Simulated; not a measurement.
# Gap against volume in random alloy of the tetragonal HfO2 with Si on Hf sites line, x = 0.1875 (96 atoms)

The cell holds 96 atoms: 26 Hf, 64 O and 6 Si. Cell: a = 10.037 Å, b = 10.282 Å, c = 10.756 Å, α = 89.1°, β = 90.0°, γ = 89.3°. It derives from HfO2 (tetragonal HfO2 with Si on Hf sites) and SiO2, repeated 2×2×2. The starting structure: Tetragonal HfO2 with Si on Hf sites: 96 atoms, 6 of 32 Hf sites given to Si at random, cell and internal coordinates interpolated linearly between the end members (Vegard's rule); not relaxed, displaced by a Gaussian of 0.02 Å. Lattice constants are starting values near those of PBE.

Calculated with an electronic-structure code: Kohn-Sham DFT, RPBE, PAW (set soft_2), plane waves; cutoff 420 eV, Γ point, fixed occupations. The relaxed cell was scaled evenly and the atoms were relaxed at each volume. The gap is that between the highest filled and the lowest empty Kohn-Sham level on the run's k-points.

| volume (Å³/atom) | gap (eV) |
| --- | --- |
| 10.405 | 4.298 |
| 10.867 | 4.473 |
| 11.214 | ? |
| 11.561 | 4.428 |
| 11.907 | 4.480 |
| 12.254 | 4.399 |

Task: Fit a straight line in ln V to the rows given and interpolate to the withheld row.

Worked fit:

A volume deformation potential makes the spacing linear in u = ln(V/V0), with V0 = 11.561 Å³ the relaxed volume; v is the spacing.

| u = ln(V/V0) | v (eV) |
| --- | --- |
| -0.105362 | 4.2982 |
| -0.0618749 | 4.4732 |
| 0 | 4.4278 |
| 0.0295593 | 4.4799 |
| 0.0582687 | 4.3988 |

With n = 5: mean u = -0.0158817, mean v = 4.41558, Σ(u − ū)² = 0.017937, Σ(u − ū)(v − v̄) = 0.0097256. Slope b = 0.0097256 / 0.017937 = 0.54220; intercept a = v̄ − b ū = 4.4242.

At the withheld volume u = -0.03046, and v = a + b u.

Prediction at 11.214: 4.408 eV. The run gave 4.444 eV, so the fit is low by 0.036 eV (0.82 % of the value).

The rows follow a line only loosely (correlation 0.47 in size over all rows, under the 0.97 asked here), so the slope of +0.54 eV is a mean trend and no deformation potential. Among the rows given, the largest miss of the fit is at 10.867, by 0.083 eV (45 % of the range of the table).

Limits: The table spans 16 % in volume, wide for a linear law. Semilocal functionals tend to put gaps under measured ones. Only the Γ point is sampled. Atoms move by up to 0.7 Å in these relaxations, so the structure changes along the series. The mesh needn't hold the band edges. Spin–orbit coupling is left out, which matters for the levels of the heavy elements.

Measured cost of this study's runs, whether or not they are used above (RPBE, Hf13Si3O32, 96 atoms, k-mesh 1×1×1, cutoff 420 eV), all on 4 threads of Arm Neoverse V2, shared host:

| run | runs | wall time |
| --- | --- | --- |
| SCF and DOS | 1 | 47 s |
| relaxation of atoms | 5 | 2.8 to 6.7 min each |

[Hosts, paths, dates, database ids (printed as entryN), source tags and the programs' standing remarks are cut or masked in the printed files.]
